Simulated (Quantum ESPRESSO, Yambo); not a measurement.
# A GW run on HfS2 (1T monolayer) in Yambo, with inputs changed

What do changed inputs do to GW on HfS2 (1T monolayer)?

Main program and level: Yambo 5.3.0; PBE and many-body steps on it, plane waves.

This is a report of a sequence of runs, with most program output left out.

## Step 1: Set-up

The cell holds 3 atoms: 1 Hf and 2 S. Cell: a = 3.650 Å, b = 3.650 Å, c = 16.000 Å, α = 90.0°, β = 90.0°, γ = 120.0°. Vacuum lies along c.

As a file:

```xyz
3
Lattice="3.6503 0.0000 0.0000 -1.8252 3.1613 0.0000 0.0000 0.0000 16.0000" Properties=species:S:1:pos:R:3
Hf    0.0000    0.0000    8.0000
S     0.0000    2.1075    9.4452
S     1.8252    1.0538    6.5548
```

The structure was relaxed with PBE. The runs that relaxed it are not among those shown. Spin-orbit coupling is left out unless a step names it.

## Step 2: Base

This step: Yambo 5.3.0; G0W0 on PBE, plane waves, norm-conserving pseudopotentials.

Now the one-shot GW correction: screening in the RPA, then the self-energy of the levels asked for.

gw2.in reads:

```
HF_and_locXC
gw0
dyson
ppa
em1d
rim_cut
rim_w
RandQpts= 3000000
RandGvec= 100 RL
CUTGeo= "slab z"
RandGvecW= 9 RL
EXXRLvcs= 50 Ry
VXCRLvcs= 200 Ry
Chimod= "HARTREE"
% BndsRnXp
 1 | 178 |
%
NGsBlkXp= 10.5 Ry
% LongDrXp
 1 | 1 | 0 |
%
% GbndRnge
 1 | 178 |
%
DysSolver= "n"
ExtendOut
PPAPntXp= 27.21138 eV
% QPkrange
 1 | 1 | 11 | 14 |
 4 | 4 | 11 | 14 |
%
```

Run with:

```sh
$ OMP_NUM_THREADS=1 mpirun -n 8 yambo -F gw2.in -J gw2 -C gw2 > gw2.log
```

The job ended after 5.1 min (8 MPI ranks of Arm Neoverse V1, shared host; peak memory 4.2 GiB).

Numbers from this step:

- G0W0 gap on the points computed: 2.970 eV
- starting gap on the mesh: 1.333 eV
- k of the valence top: 0, 0, 0
- k of the conduction bottom: 0, -0.5, 0
- least direct G0W0 gap on the computed points: 3.969 eV
- Z at the valence top: 0.7562
- Z at the conduction bottom: 0.7718

The gap on the mesh goes from 1.33 eV to 2.97 eV, a correction of +1.64 eV.

## Step 3: Exchange cutoff

gw6.in, as its differences from gw2.in of step 2:

```diff
@@ -11,3 +11,3 @@
 RandGvecW= 9 RL
-EXXRLvcs= 50 Ry
+EXXRLvcs= 100 Ry
 VXCRLvcs= 200 Ry
```

Run with:

```sh
$ OMP_NUM_THREADS=1 mpirun -n 8 yambo -F gw6.in -J gw6,gw2_W -C gw6 > gw6.log
```

Elapsed: 2 min, on 8 MPI ranks; peak memory 4 GiB; 16 min of CPU time.

Numbers from this step:

| Quantity | Value |
| --- | --- |
| G0W0 gap on the points computed | 2.970 eV |
| starting gap on the mesh | 1.333 eV |
| k of the valence top | 0, 0, 0 |
| k of the conduction bottom | 0, -0.5, 0 |
| least direct G0W0 gap on the computed points | 3.969 eV |
| Z at the valence top | 0.7562 |
| Z at the conduction bottom | 0.7718 |

## Step 4: Pole fitted at another frequency

gw7.in, as its differences from gw6.in of step 3:

```diff
@@ -11,3 +11,3 @@
 RandGvecW= 9 RL
-EXXRLvcs= 100 Ry
+EXXRLvcs= 50 Ry
 VXCRLvcs= 200 Ry
@@ -26,3 +26,3 @@
 ExtendOut
-PPAPntXp= 27.21138 eV
+PPAPntXp= 5 eV
 % QPkrange
```

Run with:

```sh
$ OMP_NUM_THREADS=1 mpirun -n 8 yambo -F gw7.in -J gw7 -C gw7 > gw7.log
```

Elapsed: 4.9 min, on 8 MPI ranks; peak memory 4.2 GiB; 39 min of CPU time.

This step gave:

| Quantity | Value |
| --- | --- |
| G0W0 gap on the points computed | 2.902 eV |
| starting gap on the mesh | 1.333 eV |
| k of the valence top | 0, 0, 0 |
| k of the conduction bottom | 0, -0.5, 0 |
| least direct G0W0 gap on the computed points | 3.865 eV |

Against G0W0 in Yambo (6×6×1 mesh, 178 bands, screening to 142.9 eV, Godby-Needs plasmon pole), the gap moves by −0.068 eV.

## Step 5: Only filled bands in the screening

gw8.in, as its differences from gw7.in of step 4:

```diff
@@ -15,3 +15,3 @@
 % BndsRnXp
- 1 | 178 |
+ 1 | 12 |
 %
@@ -26,3 +26,3 @@
 ExtendOut
-PPAPntXp= 5 eV
+PPAPntXp= 27.21138 eV
 % QPkrange
```

Run with:

```sh
$ OMP_NUM_THREADS=1 mpirun -n 8 yambo -F gw8.in -J gw8 -C gw8 > gw8.log
```

Run time: 2 min. Hardware: 8 MPI ranks; peak memory 4.2 GiB; 16 min of CPU time.

The run ended normally, though the input holds a fault or crude settings.

The fault put into this input: only filled bands in the screening.

## Step 6: Side by side

Times are wall times on 8 MPI ranks of Arm Neoverse V1, shared host, good to a factor of about two.

```tsv
run	mesh	bands	screening cutoff (eV)	DFT gap (eV)	gap on the mesh (eV)	direct (eV)	time
base	6×6×1	178	142.9	1.333	2.970	3.969	5.1 min
exchange cutoff	6×6×1	178	142.9	1.333	2.970	3.969	2 min
pole fitted at another frequency	6×6×1	178	142.9	1.333	2.902	3.865	4.9 min
```

## Step 7: Summary of results

```
base                             : 2.970 eV
exchange cutoff                  : 2.970 eV
pole fitted at another frequency : 2.902 eV
known limits                     : not at the basis limit; no spin-orbit coupling
```

In words: Exchange cutoff: no change against base (keys changed: EXXRLvcs). Pole fitted at another frequency: −0.068 eV against base (keys changed: PPAPntXp). Bands and cutoff are finite, so the gap is not at the basis limit. The miss can reach some tenths of an eV and take either sign; the mesh is an error of its own. In the G0W0 runs levels were corrected at 2 k points alone, so a gap called «on the mesh» is the least over those, and an edge elsewhere would be missed. The many-body steps are scalar-relativistic: spin-orbit coupling is not in them.

[Paths, hosts, dates, memory and timing lines, banners, echoed tables and standing remarks are left out of the program output.]

[Logs are printed without paths, hosts, clocks, repeated set-up lines and the standing remarks that a program may print on its own settings, such as how far it seeks lower states.]

[Runs of the session that timed out or met a known fault of the program may be left out.]

[Hosts, paths, dates, database ids (printed as entryN), source tags and the programs' standing remarks are cut or masked in the printed files.]

[This study's Quantum ESPRESSO runs used version 7.5.]
